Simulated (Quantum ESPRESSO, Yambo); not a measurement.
# Quasiparticle gap of BiTeI (1T monolayer (Janus)) in Yambo, part 3 of 3

Wanted: ground state, empty states, screening and self-energy for BiTeI (1T monolayer (Janus)).

Quantum ESPRESSO 7.5 and Yambo 5.3.0; PBE and many-body steps on it, plane waves. Known limits of the many-body steps: not at the basis limit; no spin-orbit coupling.

So far. Step 3 (Bands along the symmetry lines): The gap is 1.524 eV, −0.010 eV from the run before at this level. Step 4 (Empty states on the mesh, 6×6×1 mesh, 163 bands): On this mesh the gap is 1.556 eV.

### Step 6. Screening and self-energy, 6×6×1 mesh, 163 bands, screening to 108.8 eV

Now the one-shot GW correction: screening in the RPA, then the self-energy of the levels asked for.

This step: G0W0 on PBE, plane waves, norm-conserving pseudopotentials.

Input file gw1.in:

```
HF_and_locXC
gw0
dyson
ppa
em1d
rim_cut
rim_w
RandQpts= 3000000
RandGvec= 100 RL
CUTGeo= "slab z"
RandGvecW= 9 RL
EXXRLvcs= 88 Ry
VXCRLvcs= 352 Ry
Chimod= "HARTREE"
% BndsRnXp
 1 | 163 |
%
NGsBlkXp= 8 Ry
% LongDrXp
 1 | 1 | 0 |
%
% GbndRnge
 1 | 163 |
%
DysSolver= "n"
ExtendOut
PPAPntXp= 27.21138 eV
% QPkrange
 2 | 2 | 35 | 38 |
 1 | 1 | 35 | 38 |
%
```

Command:

```bash
$ OMP_NUM_THREADS=2 mpirun -n 4 yambo -F gw1.in -J gw1 -C gw1 > gw1.log
```

The log of the run:

```text
 Yambo, version 5.3.0

 [02] CORE Variables Setup
 =========================

  [... cell, symmetries and grids as in the set-up ...]

  [02.05] Energies & Occupations
  ==============================

  [X] === General ===
  [X] Electronic Temperature                        :  0.000000  0.000000 [eV K]
  [X] Bosonic    Temperature                        :  0.000000  0.000000 [eV K]
  [X] Finite Temperature mode                       : no
  [X] El. density                                   :  0.26517E+24 [cm-3]
  [X] Fermi Level                                   : -0.008867 [eV]

  [X] === Gaps and Widths ===
  [X] Conduction Band Min                           :  1.555872 [eV]
  [X] Valence Band Max                              :  0.000000 [eV]
  [X] Filled Bands                                  :   36
  [X] Empty Bands                                   :   37  163
  [X] Direct Gap                                    :  1.914790 [eV]
  [X] Direct Gap localized at k                     :  1
  [X] Indirect Gap                                  :  1.555872 [eV]
  [X] Indirect Gap between kpts                     :  2  1
  [X] Last valence band width                       :  0.645333 [eV]
  [X] 1st conduction band width                     :  1.414338 [eV]

 [03] Transferred momenta grid and indexing
 ==========================================

 IBZ Q-points                                      :   7
 BZ  Q-points                                      :   36

 K/Q-points units:
 rlu = crystal or reduced units; cc = cartesian coordinates; iku = interal k-units

 Q [1]          [rlu]:  0.000000  0.000000  0.000000
 Q [2]          [rlu]: -0.80264E-18  0.16667       0.0000
 Q [3]          [rlu]: -0.16053E-17  0.33333       0.0000
 Q [4]          [rlu]:  0.24079E-17 -0.50000       0.0000
 Q [5]          [rlu]:  0.166667  0.166667  0.000000
 Q [6]          [rlu]:  0.166667  0.333333  0.000000
 Q [7]          [rlu]:  0.333333  0.333333  0.000000

 [04] Coloumb potential Random Integration (RIM)
 ===============================================

 Performing RIM of v_slab

  [04.01] RIM initialization
  ==========================

  * Diagonal components only detected *

  8 x (sBL volume)        :  0.030083 [a.u.]
  sBZ random points       :  3000000
  Points outside the sBZ  :  24001124
  RL volume               :  0.135374 [a.u.]
  Integrated volume       :  0.135368 [a.u.]

  [04.02] RIM integrals
  =====================

  Gamma point sphere radius             :  0.033941 [a.u.]
  Points outside the sphere             :  2398760
  [Int_sBZ(q=0) 1/q^2]*(Vol_sBZ)^(-1/3) =:  7.437435
                                 should be <:  7.795600

  Summary of Coulomb integrals for non-metallic bands |Q|[au] RIM/Bare

  Q [1] 0.100000E-4 0.954056 * Q [2] 0.144551 0.974944
  Q [5] 0.250370 1.017279 * Q [3] 0.289102 1.019021
  Q [6] 0.382446 1.016144 * Q [4] 0.433653 1.013957
  Q [7] 0.500739 1.010902
  Non-periodic chartesian directions : none
  Optical renormalization            :  30.23562 [au]
  Polarizability dimension           : length

 [05] Coloumb potential CutOffslab
 =================================

 Cut directionsZ
 Slab Cutoff:Z
 Symmetry test passed : yes

 [06] Dipoles
 ============

  [06.01] Setup: observables and procedures
  =========================================

  [WARNING] [x,Vnl] slows the Dipoles computation. To neglect it rename the ns.kb_pp file

 [07] Dynamic Dielectric Matrix (PPA)
 ====================================

 [WR./gw1//ndb.pp]---------------------------------------------------------------
  Brillouin Zone Q/K grids (IBZ/BZ)                :    7   36    7   36
  RL vectors                                       :  29705 [WF]
  Coulomb cutoff potential                         : slab z
  Electronic Temperature                           :  0.000000 [K]
  Bosonic    Temperature                           :  0.000000 [K]
  PPA    diel. fun.  energies                      : Perdew, Burke & Ernzerhof(X)+Perdew, Burke & Ernzerhof(C)
  wavefunctions                                    : Perdew, Burke & Ernzerhof(X)+Perdew, Burke & Ernzerhof(C)
  Global Gauge                                     : length
  X matrix size                                    :   711
  X band range                                     :    1  163
  X e/h energy range                               : -1.000000 -1.000000 [eV]
  X Time ordering                                  : R
  X Hxc Kernel                                     : HARTREE
  X Drude frequency                                :  0.000000  0.000000
  X poles                                          :  100.0000 [o/o]
  RL vectors in the sum                            :  29705
  [r,Vnl] included                                 : yes
  Field direction                                  :  0.707107E-5  0.707107E-5   0.00000
  BZ energy Double Grid                            : no
  BZ energy DbGd points                            : 0
  BZ Q point size factor                           : -1.000000
  X Optical Averaged directions                    : none

 [08] Local Exchange-Correlation + Non-Local Fock
 ================================================

 [VXC] Plane waves :  203983
 [EXS] Plane waves :  25543

 QP @ state[ 1 ] K range:  1  2
 QP @ state[ 1 ] b range:   35   38

 [xc] Functional : Perdew, Burke & Ernzerhof(X)+Perdew, Burke & Ernzerhof(C)
 [xc] LIBXC used to calculate xc functional
  PP Number of Atomic Species                      :  3
  NLCC RL compoments                               :  203983
  PP Number of Atomic Species                      :  3
  NLCC RL compoments                               :  203983

 [xc] E_xc :  -59.21646 [Ha]
      E_xc :  -118.4329 [Ry]

  Local XC kind (lXC) : Perdew, Burke & Ernzerhof(X)+Perdew, Burke & Ernzerhof(C)
  Non-Local XC kind (nlXC) : Hartree-Fock

  Corrections @ K [1] :  [eV]
 <35|nlXC|35> = -14.88473  0.67431E-17 <35|lXC|35> = -12.99235 -0.94408E-16
 <36|nlXC|36> = -14.88473  0.51273E-17 <36|lXC|36> = -12.99236  0.31492E-30
 <37|nlXC|37> = -8.115718 -0.11185E-17 <37|lXC|37> = -11.21478  0.18882E-15
 <38|nlXC|38> = -8.835322 -0.17279E-18 <38|lXC|38> = -12.04238 -0.37763E-15

  Corrections @ K [2] :  [eV]
 <35|nlXC|35> = -15.22354 -0.92836E-17 <35|lXC|35> = -13.12758  0.94408E-16
 <36|nlXC|36> = -14.44124  0.31454E-17 <36|lXC|36> = -12.85971  0.23602E-16
 <37|nlXC|37> = -8.188241 -0.17816E-17 <37|lXC|37> = -11.36219  0.94408E-16
 <38|nlXC|38> = -8.922278  0.10036E-17 <38|lXC|38> = -12.30015 -0.15341E-15

 [09] Dyson equation: Newton solver
 ==================================

  [09.01] RIM-W interpolation
  ===========================

  [WARNING] RIM-W works only for 2D semiconductors with slab cutoff
  Found compatible q grid: 2D
  q_min[ 1 ]:  0.16667      0.12899E-11   0.0000     [rlu]
   0.166667  0.083333  0.000000 [iku]
  q_min[ 2 ]:  0.80264E-18  0.16667       0.0000     [rlu]
  -0.13043E-10  0.16667       0.0000     [iku]
  G-vectors :   9
  G-vectors loaded:   61
  Number of interpolated frequencies:  2

  Evaluating coefficients q = 0
  Evaluating coefficients q = 0

  [09.02] RIM-W integrals
  =======================

  8 x (sBL volume)        :  0.030083 [a.u.]
  sBZ random points       :  3000000
  Points outside the sBZ  :  24001124
  RL volume               :  0.135374 [a.u.]
  Integrated volume       :  0.135368 [a.u.]

  [09.03] RIM integrals
  =====================

  Comparison between head Wc = W - v averages: < Wc > [au] RIM-W/RIM

   < -Wc [Q = 1] > 0.302391E-1 0.416618E-4 * < -Wc [Q = 2] > 0.005392 0.005256
   < -Wc [Q = 3] > 0.001074 0.001057 * < -Wc [Q = 4] > 0.375942E-3 0.372609E-3
   < -Wc [Q = 5] > 0.001540 0.001512 * < -Wc [Q = 6] > 0.522471E-3 0.516988E-3
   < -Wc [Q = 7] > 0.249549E-3 0.247441E-3

  Comparison between head Wc = W - v averages: < Wc > [au] RIM-W/RIM

   < -Wc [G = 1,G`=0] > 0.302391E-1 0.416618E-4 * < -Wc [G = 2,G`=0] >-0.001415 0.000000
   < -Wc [G = 3,G`=0] >-0.001416 0.000000 * < -Wc [G = 4,G`=0] >-0.463506E-4  0.00000
   < -Wc [G = 5,G`=0] >-0.463221E-4  0.00000 * < -Wc [G = 6,G`=0] > 0.130362E-3  0.00000
   < -Wc [G = 7,G`=0] > 0.130335E-3  0.00000 * < -Wc [G = 8,G`=0] >-0.953980E-5         NaN
   < -Wc [G = 9,G`=0] >-0.953919E-5  0.00000

 [10] G0W0 (W PPA)
 =================

 [  GW  ] Bands range     :    1  163
 [GW/PPA] G damping       :  0.100000 [eV]

 QP @ state[ 1 ] K range:  1  2
 QP @ state[ 1 ] b range:   35   38

  Sc/G bands                                       :    1  163
  Sc/G damping                                     :  0.100000 ev
  Sc bands terminator                              : no
  Sx RL components                                 :  25543

  QP @ state[ 1 ] K range                          :  1  2
  QP @ state[ 1 ] b range                          :   35   38
  GF energies kind                                 : Perdew, Burke & Ernzerhof(X)+Perdew, Burke & Ernzerhof(C)
  GF WF`s kind                                     : Perdew, Burke & Ernzerhof(X)+Perdew, Burke & Ernzerhof(C)
  Xs energies kind                                 : Perdew, Burke & Ernzerhof(X)+Perdew, Burke & Ernzerhof(C)
  Xs WF`s kind                                     : Perdew, Burke & Ernzerhof(X)+Perdew, Burke & Ernzerhof(C)

 [14] Game Over & Game summary
```

Numbers from this step:

| Property | Result |
| --- | --- |
| G0W0 gap on the points computed | 2.488 eV |
| starting gap on the mesh | 1.556 eV |
| k of the valence top | 0, 0.1667, 0 |
| k of the conduction bottom | 0, 0, 0 |
| least direct G0W0 gap on the computed points | 2.903 eV |
| Z at the valence top | 0.7551 |
| Z at the conduction bottom | 0.7695 |

The gap on the mesh goes from 1.56 eV to 2.49 eV, a correction of +0.93 eV. The start differs from the 1.53 eV found before because the two sample other k points.

Limits: finite bands, cutoff and mesh; no spin-orbit coupling. v1 is the top filled band, c1 the lowest empty one. Levels before and after the correction, in eV, zero at the valence-band top of each column:

```csv
,conduction bottom,valence top
Kohn-Sham,1.56,0.00
G0W0,2.49,0.00
```

```csv
,level,energy (eV)
Kohn-Sham,Γ v2-v1,-0.359
Kohn-Sham,Γ c1,1.556
Kohn-Sham,Γ c2,2.290
Kohn-Sham,(0 0.167 0) v2,-0.391
Kohn-Sham,(0 0.167 0) v1,0.000
Kohn-Sham,(0 0.167 0) c1,2.006
Kohn-Sham,(0 0.167 0) c2,2.649
G0W0,Γ v2-v1,-0.415
G0W0,Γ c1,2.488
G0W0,Γ c2,3.319
G0W0,(0 0.167 0) v2,-0.464
G0W0,(0 0.167 0) v1,0.000
G0W0,(0 0.167 0) c1,2.974
G0W0,(0 0.167 0) c2,3.723
```

### Step 7. Where the time went

Times are wall times on the hardware named with each run, good to a factor of about two.

```csv
step,time,memory (GiB)
ground state,40 s,2.1
bands along the symmetry lines,16 s,1.9
empty states on the mesh,62 s,2
```

### Step 8. Results

| Item | Value |
| --- | --- |
| PBE gap | 1.52 eV, indirect |
| G0W0 gap on the mesh | 2.49 eV |
| G0W0 gap over the zone (rigid shift) | 2.46 eV |
| GW settings | 6×6×1 mesh, 163 bands, screening to 108.8 eV, Godby-Needs plasmon pole |
| known limits | not at the basis limit; no spin-orbit coupling |

In words: G0W0 moves the gap on the mesh from 1.56 eV to 2.49 eV (+0.93 eV), with Z of 0.76 and 0.77 at the edges. The mesh misses the band edges by 0.03 eV in all; a rigid shift gives 2.46 eV for the zone. Only 2 of the mesh's irreducible points were corrected, so a valley elsewhere could overtake. The dearest step here is «screening and self-energy». Bands and cutoff are finite, so the gap is not at the basis limit. The miss can reach some tenths of an eV and take either sign; the mesh is an error of its own. In the G0W0 run levels were corrected at 2 k points alone, so a gap called «on the mesh» is the least over those, and an edge elsewhere would be missed. Where an edge is built on 6p states of lead, bismuth or thallium, scalar-relativistic gaps usually stand too wide, by a few tenths to over one eV. The many-body steps are scalar-relativistic: spin-orbit coupling is not in them.

[Paths, hosts, dates, memory and timing lines, banners, echoed tables and standing remarks are left out of the program output.]

[Logs are printed without paths, hosts, clocks, repeated set-up lines and the standing remarks that a program may print on its own settings, such as how far it seeks lower states.]

[Runs of the session that timed out or met a known fault of the program may be left out.]

[Hosts, paths, dates, database ids (printed as entryN), source tags and the programs' standing remarks are cut or masked in the printed files.]
